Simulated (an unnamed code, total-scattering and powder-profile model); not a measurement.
# LiMgIO: what the settings do to G(r)

Space group P4/mmm (no. 123), a = 3.5123 Å, c = 5.8378 Å.

```
site  atom    x    y    z
  1b     I    0    0  1/2
  1a    Mg    0    0    0
  1c     O  1/2  1/2    0
  1d    Li  1/2  1/2  1/2
```

The structure is made up (other elements in a known structure type) and was relaxed with DFT (PBE) in that symmetry; it need not be stable.

Simulated PDF in the usual small-box form: Gaussian pair peaks weighted by bi bj/⟨b⟩² (atomic numbers for X-rays), the baseline −4πρ₀r, resolution damping and a Fourier cut at Qmax. Base settings: X-ray weights (bi = Z), Uiso I 0.005, Mg 0.0101, O 0.0118, Li 0.0127 Å², Qmax 30 Å⁻¹, Qdamp 0.03 Å⁻¹, Qbroad 0.02 Å⁻¹, δ₂ 2.5 Å², r up to 12.0 Å.

Maxima of clear prominence from the shortest distance on (24 at most), r in Å (G in Å⁻²): 2.48 (0.4), 2.92 (0.3), 3.51 (7.9), 3.82 (1.8), 4.57 (2.2), 4.97 (3.4), 5.79 (2.9), 6.29 (1.9), 6.82 (5.4), 7.70 (7.8), 8.37 (0.0), 9.14 (3.2), 9.80 (7.7), 10.51 (0.8), 11.11 (0.3), 11.53 (4.0).

Change: Qmax to 35.

Maxima: 2.48 (0.4), 2.92 (0.4), 3.51 (8.0), 3.82 (1.8), 4.57 (2.3), 4.97 (3.4), 5.79 (2.9), 6.28 (1.8), 6.83 (5.5), 7.70 (7.8), 8.37 (0.0), 9.14 (3.2), 9.80 (7.7), 10.51 (0.8), 11.11 (0.3), 11.53 (3.9). Against the base, the maximum nearest 2.48 Å goes from 0.4 to 0.4 Å⁻² (shells may merge or split there), the r.m.s. of G beyond 8.4 Å goes from 2.67 to 2.67 and the largest change of G is -0.1 Å⁻², at 3.4 Å. Qmax sets the resolution: a lower cut widens all peaks alike and adds ripples of period 2π/Qmax.

Change: the radiation to neutrons.

Maxima: 2.48 (2.5), 2.91 (-0.1), 3.52 (4.5), 3.82 (3.4), 4.57 (1.3), 4.97 (1.1), 5.75 (2.2), 6.29 (4.6), 6.84 (2.6), 7.70 (5.1), 8.34 (-0.6), 9.12 (1.9), 9.42 (2.2), 9.80 (3.3), 10.57 (1.3), 11.11 (-2.1), 11.54 (2.0). Against the base, the maximum nearest 2.48 Å goes from 0.4 to 2.5 Å⁻² (shells may merge or split there), the r.m.s. of G beyond 8.4 Å goes from 2.67 to 2.09 and the largest change of G is -4.4 Å⁻², at 9.8 Å. Distances stay, weights change with bi bj. Li scatters neutrons with a negative length, so pairs with the other elements lower G in the neutron run, where the deepest near point is -3.0 Å⁻² at 4.24 Å.

Change: Qdamp to 0.005.

Maxima: 2.48 (0.4), 2.92 (0.3), 3.51 (8.0), 3.82 (1.9), 4.57 (2.3), 4.97 (3.4), 5.79 (2.9), 6.29 (1.9), 6.83 (5.5), 7.70 (8.0), 8.37 (0.0), 9.14 (3.3), 9.80 (8.1), 10.51 (0.8), 11.11 (0.3), 11.53 (4.2). Against the base, the maximum nearest 2.48 Å goes from 0.4 to 0.4 Å⁻² (shells may merge or split there), the r.m.s. of G beyond 8.4 Å goes from 2.67 to 2.78 and the largest change of G is +0.3 Å⁻², at 9.8 Å. Qdamp scales G by exp(−(Qdamp r)²/2), so it lowers the near peaks least.

Change: δ₂ to 0.

Maxima: 2.48 (-0.1), 2.91 (0.0), 3.52 (7.0), 4.57 (1.9), 4.96 (3.1), 5.79 (2.7), 6.29 (1.7), 6.83 (5.2), 7.70 (7.7), 8.36 (-0.1), 9.14 (3.1), 9.80 (7.6), 10.51 (0.8), 11.11 (0.2), 11.53 (3.9). Against the base, the maximum nearest 2.48 Å goes from 0.4 to -0.1 Å⁻² (shells may merge or split there), the r.m.s. of G beyond 8.4 Å goes from 2.67 to 2.64 and the largest change of G is -1.0 Å⁻², at 3.5 Å. δ₂ narrows mostly the nearest peaks, as correlated motion does.

**Question.** One more setting was changed from the base, and the maxima became 2.51 (0.1), 2.96 (0.5), 3.51 (6.3), 4.54 (1.8), 4.98 (2.5), 5.80 (2.8), 6.28 (2.3), 6.85 (4.6), 7.75 (8.3), 8.35 (-0.7), 9.20 (2.1), 9.81 (6.5), 10.50 (0.7), 11.11 (-0.3), 11.57 (3.9). Which, and how?

Against the base, the maximum nearest 2.48 Å goes from 0.4 to 0.1 Å⁻² (shells may merge or split there), the r.m.s. of G beyond 8.4 Å goes from 2.67 to 2.60, the largest change of G is -1.6 Å⁻², at 3.5 Å and the ripple well below the shortest distance goes from 0.01 to 0.12. The change: Qmax to 16. Qmax sets the resolution: a lower cut widens all peaks alike and adds ripples of period 2π/Qmax.

Measured cost of a run of the study that this comes from (unnamed code, cell relaxation, PBE, LiMgIO, 4 atoms, k-mesh 8×8×5, cutoff 420 eV): 8.6 s on 4 threads of Arm Neoverse V1, shared host.

[Logs are printed without paths, hosts, clocks, repeated set-up lines and the standing remarks that a program may print on its own settings, such as how far it seeks lower states.]

[A formula made up here can match a known compound.]
